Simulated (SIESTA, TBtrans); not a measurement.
# Green-function transport: 5 layers of MgO(001) between Fe (100) leads (relaxed at zero bias, lead layers held)

Which level of theory is enough for the transmission of 5 layers of MgO(001) between Fe (100) leads (relaxed at zero bias, lead layers held)? The current runs along the third cell vector; the first and last atoms are layers of the leads.

Main program and level: SIESTA 5.4.2 and TBtrans 5.4.2; PBE, numerical atomic orbitals (DZP), PseudoDojo norm-conserving files converted to PSML; other levels are named step by step, in the first sound run; inputs show where later runs differ.

### 1. The starting structure

The cell holds 27 atoms: 17 Fe, 5 O and 5 Mg. Cell: a = 2.866 Å, b = 2.866 Å, c = 35.908 Å, α = 90.0°, β = 90.0°, γ = 90.0°. Regions: left electrode layer, 6 atoms (6 Fe); scattering region, 15 atoms (5 Fe, 5 O and 5 Mg); right electrode layer, 6 atoms (6 Fe). The structure's axis is c.

### 2. Relaxation with the leads held

Contact distances set the coupling to the leads, so they are relaxed before any transport step; the lead layers are held so that they stay copies of the electrode cell.

RELAX.fdf reads:

```
SystemLabel RELAX
NumberOfAtoms 27
NumberOfSpecies 3
%block ChemicalSpeciesLabel
  1 26 Fe
  2 8 O
  3 12 Mg
%endblock ChemicalSpeciesLabel
LatticeConstant 1.0 Ang
%block LatticeVectors
  2.866000 0.000000 0.000000
  0.000000 2.866000 0.000000
  0.000000 0.000000 35.908000
%endblock LatticeVectors
AtomicCoordinatesFormat Ang
%block AtomicCoordinatesAndAtomicSpecies
  0.000000 0.000000 0.716500 1
  1.433000 1.433000 2.149500 1
  0.000000 0.000000 3.582500 1
  1.433000 1.433000 5.015500 1
  0.000000 0.000000 6.448500 1
  1.433000 1.433000 7.881500 1
  0.000000 0.000000 9.314500 1
  1.433000 1.433000 10.747500 1
  1.433000 1.433000 12.897500 2
  0.000000 0.000000 12.897500 3
  0.000000 0.000000 15.067500 2
  1.433000 1.433000 15.067500 3
  1.433000 1.433000 17.237500 2
  0.000000 0.000000 17.237500 3
  0.000000 0.000000 19.407500 2
  1.433000 1.433000 19.407500 3
  1.433000 1.433000 21.577500 2
  0.000000 0.000000 21.577500 3
  1.433000 1.433000 23.727500 1
  0.000000 0.000000 25.160500 1
  1.433000 1.433000 26.593500 1
  0.000000 0.000000 28.026500 1
  1.433000 1.433000 29.459500 1
  0.000000 0.000000 30.892500 1
  1.433000 1.433000 32.325500 1
  0.000000 0.000000 33.758500 1
  1.433000 1.433000 35.191500 1
%endblock AtomicCoordinatesAndAtomicSpecies
%block DM.InitSpin
  1 2.60
  2 2.60
  3 2.60
  4 2.60
  5 2.60
  6 2.60
  7 2.60
  8 2.60
  19 2.60
  20 2.60
  21 2.60
  22 2.60
  23 2.60
  24 2.60
  25 2.60
  26 2.60
  27 2.60
%endblock DM.InitSpin
XC.Functional GGA
XC.Authors PBE
PAO.BasisSize DZP
PAO.EnergyShift 0.01 Ry
PAO.SplitNorm 0.15
Mesh.Cutoff 200 Ry
ElectronicTemperature 1200 K
Spin polarized
MaxSCFIterations 100
SCF.MustConverge false
SCF.DM.Tolerance 0.001
SCF.H.Tolerance 0.01 eV
SCF.Mixer.Method Pulay
SCF.Mixer.Weight 0.1
SCF.Mixer.History 8
WriteMullikenPop 1
%block kgrid.MonkhorstPack
  4 0 0 0.0
  0 4 0 0.0
  0 0 1 0.0
%endblock kgrid.MonkhorstPack
Diag.ParallelOverK true
MD.TypeOfRun Broyden
MD.Steps 14
MD.MaxForceTol 0.1 eV/Ang
MD.MaxDispl 0.15 Ang
Geometry.Must.Converge false
WriteForces true
WriteMDXmol true
%block Geometry.Constraints
  atom [1 -- 6]
  atom [22 -- 27]
%endblock Geometry.Constraints
```

The run is started by

```bash
OMP_NUM_THREADS=1 mpirun -n 4 siesta RELAX.fdf > relax.out
```

The log of the run:

```text
[set-up: chosen lines alone; mixer, timer, moment and ruler lines and repeats of a warning are left out throughout]
                           *  WELCOME TO SIESTA  *
reinit: Reading from file RELAX.fdf
reinit: System Label: RELAX
Semicore shell(s) with  8 electrons included in the valence for Fe
Semicore shell(s) with  8 electrons included in the valence for Mg
%block PAO.Basis                 # Define Basis set
# WARNING: This information might be incomplete!
Fe                    5                    # Species label, number of l-shells
 n=3   0   1                         # n, l, Nzeta
   2.379
   1.000
 n=4   0   2                         # n, l, Nzeta
   6.575      4.796
   1.000      1.000
 n=3   1   1                         # n, l, Nzeta
   2.635
   1.000
 n=4   1   1                         # n, l, Nzeta
   6.575
   1.000
 n=3   2   2                         # n, l, Nzeta
   4.098      2.575
   1.000      1.000
O                     2                    # Species label, number of l-shells
 n=2   0   2                         # n, l, Nzeta
   3.532      2.299
   1.000      1.000
 n=2   1   2 P   1                   # n, l, Nzeta, Polarization, NzetaPol
   4.300      2.782
   1.000      1.000
Mg                    4                    # Species label, number of l-shells
 n=2   0   1                         # n, l, Nzeta
   2.332
   1.000
 n=3   0   2                         # n, l, Nzeta
   7.124      5.248
   1.000      1.000
 n=2   1   1                         # n, l, Nzeta
   2.593
   1.000
 n=3   1   1                         # n, l, Nzeta
   7.124
   1.000
%endblock PAO.Basis
siesta: System type = bulk
initatomlists: Number of atoms, orbitals, and projectors:     27   433   411
redata: Spin configuration                          = collinear
redata: Mesh Cutoff                                 =   200.0000 Ry
redata: Max. number of SCF Iter                     =      100
Total number of electrons:   352.000000
siesta: k-grid: Number of k-points = 11
  [ 1 -- 6 ]
  [ 22 -- 27 ]
                        Begin Broyden opt. move =      0
Attempting to read DM from file... Failed...
InitMesh: MESH = 30 x 30 x 320 = 288000
InitMesh: Mesh cutoff (required, used) =   200.000   219.492 Ry
[...]
iscf     Eharris(eV)        E_KS(eV)     FreeEng(eV)     dDmax    Ef(eV) dHmax(eV)
   scf:    1   -68021.618512   -68232.639459   -68233.405235  0.608614 -2.172635 28.320130
   scf:    2   -61513.530142   -66057.041460   -66057.926056  0.590089 -2.593891476.510676
   scf:    3   -68809.826359   -67727.096727   -67727.767683  0.278720 -2.998104224.876120
   scf:    4   -67717.458100   -67722.366145   -67723.042092  0.006043 -3.005763227.796546
   scf:    5   -67341.869761   -68133.007546   -68133.667331  0.595057 -3.871735112.058046
   scf:    6   -68137.670351   -68153.561520   -68154.225248  0.038423 -3.885835 86.867985
   scf:    7   -68283.567782   -68229.680798   -68230.365293  0.096711 -3.901681 58.387444
   scf:    8   -68221.916108   -68278.548982   -68279.315035  0.282191 -4.105508 30.362380
   scf:    9   -68112.210962   -68232.784324   -68233.503838  0.250299 -4.303210 61.556718
   scf:   10   -68299.696487   -68270.953456   -68271.682305  0.105630 -4.318980 38.272748
   scf:   11   -68201.147125   -68282.729573   -68283.397162  0.250114 -4.218100 33.620343
   scf:   12   -68299.189510   -68292.019788   -68292.709907  0.043341 -4.194154 24.436349
[... 225 or more further cycles, with the geometry moves between them ...]
   scf:   10   -68301.584149   -68301.526390   -68302.199443  0.001155 -4.303524  3.127561
   scf:   11   -68301.541683   -68301.607660   -68302.278728  0.010327 -4.287232  1.126524
   scf:   12   -68301.618194   -68301.614831   -68302.286629  0.002955 -4.285422  0.601034
   scf:   13   -68301.618829   -68301.617201   -68302.289200  0.000399 -4.284588  0.450819
   scf:   14   -68301.616691   -68301.617478   -68302.289755  0.000840 -4.283628  0.406066
   scf:   15   -68301.617412   -68301.618478   -68302.291390  0.001891 -4.281372  0.079775
   scf:   16   -68301.617239   -68301.618314   -68302.291030  0.000697 -4.282094  0.198580
   scf:   17   -68301.618781   -68301.618765   -68302.291493  0.000449 -4.281646  0.036319
   scf:   18   -68301.618677   -68301.618739   -68302.291497  0.000114 -4.281548  0.035571
   scf:   19   -68301.618572   -68301.618668   -68302.291492  0.000160 -4.281327  0.047264
   scf:   20   -68301.618720   -68301.618703   -68302.291513  0.000074 -4.281283  0.018984
   scf:   21   -68301.618620   -68301.618665   -68302.291517  0.000077 -4.281079  0.007813
SCF Convergence by DM+H criterion
max |DM_out - DM_in|         :     0.0000767536
max |H_out - H_in|      (eV) :     0.0078127397
SCF cycle converged after 21 iterations
[...]
siesta: E_KS(eV) =           -68301.6187
[...]
Max    0.096738    constrained
[...]
outcoor: Relaxed atomic coordinates (Ang):
[...]
siesta: Final energy (eV):
siesta:  Band Struct. =  -12566.321030
siesta:       Kinetic =   32840.557255
siesta:       Hartree =   51824.184881
siesta:         Edftu =       0.000000
siesta:       Eso     =       0.000000
siesta:    Ext. field =       0.000000
siesta:         Exch. =   -9354.955131
siesta:         Corr. =    -540.499155
siesta:     Bulk bias =       0.000000
siesta:   Exch.-corr. =   -9895.454286
siesta:  Ion-electron = -138731.623342
siesta:       Ion-ion =   -4339.283172
siesta:       Ekinion =       0.000000
siesta: D3 dispersion =       0.000000
siesta:         Total =  -68301.618665
siesta:         Fermi =      -4.281079
siesta: Atomic forces (eV/Ang):
siesta:      1    0.000000   -0.000000    0.003549
siesta:      2    0.000000    0.000000    0.028309
siesta:      3   -0.000000   -0.000000   -0.024392
siesta:      4    0.000000    0.000000    0.010611
siesta:      5    0.000000    0.000000   -0.164887
siesta:      6    0.000000    0.000000   -0.243535
siesta:      7   -0.000000   -0.000001    0.012937
siesta:      8   -0.000001    0.000000   -0.009801
siesta:      9    0.000000    0.000000    0.002636
siesta:     10   -0.000000   -0.000000   -0.051826
siesta:     11    0.000000   -0.000000   -0.017452
siesta:     12    0.000000    0.000001   -0.019056
siesta:     13   -0.000000   -0.000000    0.021399
siesta:     14    0.000000    0.000000    0.013687
siesta:     15   -0.000000   -0.000000    0.051815
siesta:     16    0.000000   -0.000000    0.021293
siesta:     17    0.000001    0.000000    0.053495
siesta:     18   -0.000001   -0.000001   -0.013103
siesta:     19   -0.000000    0.000001    0.034210
siesta:     20   -0.000000    0.000000    0.096738
siesta:     21    0.000001   -0.000000    0.047266
siesta:     22   -0.000000    0.000000    0.325842
siesta:     23   -0.000000   -0.000000   -0.040666
siesta:     24   -0.000000    0.000000    0.009348
siesta:     25   -0.000000   -0.000000   -0.004450
siesta:     26    0.000000    0.000000    0.008287
siesta:     27   -0.000000   -0.000000   -0.021482
siesta: ----------------------------------------
siesta:    Tot    0.000001    0.000001    0.130771
[...]
WARNING: BASIS_ENTHALPY and BASIS_HARRIS_ENTHALPY files are deprecated. They will be removed in future releases.
[...]
Mulliken Atomic Populations:
Atom #   charge [q] valence [e]      Sz [e]  Species
     1     0.000263   15.999737    2.313754  Fe
     2    -0.000953   16.000953    2.303280  Fe
     3    -0.000113   16.000113    2.310798  Fe
     4     0.000280   15.999720    2.294107  Fe
     5    -0.006119   16.006119    2.313233  Fe
     6     0.028417   15.971583    2.449086  Fe
     7    -0.105104   16.105104    2.412440  Fe
     8     0.147186   15.852814    2.976794  Fe
     9    -0.910420    6.910420    0.031464  O
    10     0.864883    9.135117   -0.060866  Mg
    11    -1.004512    7.004512    0.001663  O
    12     0.996073    9.003927    0.005332  Mg
    13    -1.008242    7.008242    0.000224  O
    14     1.001225    8.998775    0.000300  Mg
    15    -1.002540    7.002540    0.001710  O
    16     0.995524    9.004476    0.005439  Mg
    17    -0.907841    6.907841    0.032368  O
    18     0.848362    9.151638   -0.061476  Mg
    19     0.140251   15.859749    2.962205  Fe
    20    -0.096026   16.096026    2.414510  Fe
    21     0.028314   15.971686    2.438097  Fe
    22    -0.011615   16.011615    2.288198  Fe
    23     0.003149   15.996851    2.295551  Fe
    24     0.000091   15.999909    2.310478  Fe
    25    -0.000407   16.000407    2.305248  Fe
    26    -0.000172   16.000172    2.314444  Fe
    27     0.000044   15.999956    2.302309  Fe
-------------------------------------------
 Total     0.000000               40.960690
[...]
Job completed
Job completed
```

Wall time 18 min (4 MPI ranks of Arm Neoverse V2, shared host); peak memory 1.1 GiB.

Step by step:

```
step  energy less that of the first step (eV)
   1                                   0.0000
   2                                  -0.0630
   3                                  -0.1071
   4                                  -0.1145
   5                                  -0.1281
   6                                  -0.1299
   7                                  -0.1376
   8                                  -0.1390
   9                                  -0.1281
  10                                  -0.1421
  11                                  -0.1461
```

The atoms that moved most (Å):

```
atom     dx     dy      dz  length
Fe19  0.000  0.000   0.112   0.112
 Fe8  0.000  0.000  -0.098   0.098
Mg18  0.000  0.000   0.078   0.078
Mg10  0.000  0.000  -0.026   0.026
Mg14  0.000  0.000   0.019   0.019
Fe21  0.000  0.000   0.019   0.019
Fe20  0.000  0.000   0.016   0.016
 O17  0.000  0.000   0.013   0.013
```

Final coordinates:

```xyz
27
Lattice="2.8660 0.0000 0.0000 0.0000 2.8660 0.0000 0.0000 0.0000 35.9080" Properties=species:S:1:pos:R:3 pbc="T T T"
Fe    0.0000    0.0000    0.7165
Fe    1.4330    1.4330    2.1495
Fe    0.0000    0.0000    3.5825
Fe    1.4330    1.4330    5.0155
Fe    0.0000    0.0000    6.4485
Fe    1.4330    1.4330    7.8815
Fe    0.0000    0.0000    9.3070
Fe    1.4330    1.4330   10.6498
O     1.4330    1.4330   12.8962
Mg    0.0000    0.0000   12.8711
O     0.0000    0.0000   15.0602
Mg    1.4330    1.4330   15.0694
O     1.4330    1.4330   17.2403
Mg    0.0000    0.0000   17.2570
O     0.0000    0.0000   19.4181
Mg    1.4330    1.4330   19.4184
O     1.4330    1.4330   21.5904
Mg    0.0000    0.0000   21.6555
Fe    1.4330    1.4330   23.8394
Fe    0.0000    0.0000   25.1769
Fe    1.4330    1.4330   26.6128
Fe    0.0000    0.0000   28.0265
Fe    1.4330    1.4330   29.4595
Fe    0.0000    0.0000   30.8925
Fe    1.4330    1.4330   32.3255
Fe    0.0000    0.0000   33.7585
Fe    1.4330    1.4330   35.1915
```

Numbers from this step:

```
free energy                            : -68302.2915 eV
Fermi energy                           : -4.281 eV
orbitals                               : 433
largest force component on a free atom : 0.09674 eV/Å
geometry steps                         : 12
```

Mulliken moment by element, in μB:

```
element  atoms   mean  spread (r.m.s.)  least  largest
     Fe     17   2.41             0.21   2.29     2.98
      O      5   0.01             0.02   0.00     0.03
     Mg      5  -0.02             0.03  -0.06     0.01
```

The atoms farthest from the mean of their element:

```
atom        x, y, z (Å)  Mulliken moment (μB)
 Fe8  1.43, 1.43, 10.65                  2.98
Fe19  1.43, 1.43, 23.84                  2.96
Fe22  0.00, 0.00, 28.03                  2.29
 Fe4   1.43, 1.43, 5.02                  2.29
Fe23  1.43, 1.43, 29.46                  2.29
Fe27  1.43, 1.43, 35.19                  2.30
 Fe2   1.43, 1.43, 2.15                  2.30
Fe25  1.43, 1.43, 32.33                  2.31
```

The path lists 11 of the run's 12 geometries; the energy of the last one is missing from the table. From the first geometry to the last the energy changes by -0.146 eV.

(Part 1 of 4 ends here.)

[Logs are printed without paths, hosts, clocks, repeated set-up lines and the standing remarks that a program may print on its own settings, such as how far it seeks lower states.]

[Hosts, paths, dates, database ids (printed as entryN), source tags and the programs' standing remarks are cut or masked in the printed files.]

[The hand estimate by Mott's formula is printed only where it lies within 25 % of the full integral.]
